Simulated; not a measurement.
# Calculated records

**Ti-Au-Au-Ti stack of (100) layers: Migdal–Eliashberg transition temperature**

The cell holds 4 atoms: 2 Ti and 2 Au. Its edges and angles: a = 2.757 Å, b = 2.757 Å, c = 36.040 Å, α = 90.0°, β = 90.0°, γ = 90.0°. Vacuum lies along c.

```yaml
method: DFT PBEsol, scalar-relativistic, plane waves, PAW; PAW set soft_1
program: unnamed code
settings_of_one_run: cutoff 420 eV, 9×9×1 k-mesh, Methfessel-Paxton occupations, smearing width 0.2 eV, 16×16×1 scattering mesh, 3×3×1 q-mesh, PAW set soft 1
cost: 9 runs, 44 min in all on 4 threads of Arm Neoverse V1, shared host (the runs of this entry)
notes: In doubt: the program doubts the meshes or the phonons of the coupling sums (in some of the runs), which bears on λ, Tc and transport values. Values taken over the cell’s volume include its vacuum. The program’s warnings: eigensolver not converged and symmetry narrowed by fft grid. No spin–orbit coupling, which matters for Au. The structure is a hand-built model. By the run’s own test λ is not converged in the fine mesh: it moves by 8 % between the two finest. The run’s transport test calls it not converged in the mesh; ρ(300 K) moves by 9 % in the component that moves most. μ* is a typed number, phonons are harmonic, and spin fluctuations are left out; at μ* = 0.13 McMillan’s formula turns 1 % in λ into about 7.1 % in Tc.
meshes: q 3×3×1, k 9×9×1, scattering 16×16×1
coupling_constant_lambda: 0.416
log_mean_phonon_energy_omega_log: 15.1 meV
allen_dynes_tc_at_mu_star_0p1: 0.927 K
allen_dynes_tc_at_mu_star_0p13: 0.433 K
anisotropic_eliashberg_tc_at_mu_star_0p1: 2.5 K
anisotropic_eliashberg_tc_at_mu_star_0p13: 1.76 K
```

In the last run (PBEsol, q 3×3×1, k 9×9×1, scattering 16×16×1), with λ = 0.42 and ħω_log = 15.1 meV, Tc at μ* = 0.13 is 0.43 K by McMillan's formula, 0.43 K by Allen and Dynes's and 1.8 K by the anisotropic Eliashberg equations. Raising μ* from 0.10 to 0.16 lowers the Allen–Dynes value from 0.93 to 0.15 K.

[Logs are printed without paths, hosts, clocks, repeated set-up lines and the standing remarks that a program may print on its own settings, such as how far it seeks lower states.]

[Hosts, paths, dates, database ids (printed as entryN), source tags and the programs' standing remarks are cut or masked in the printed files.]
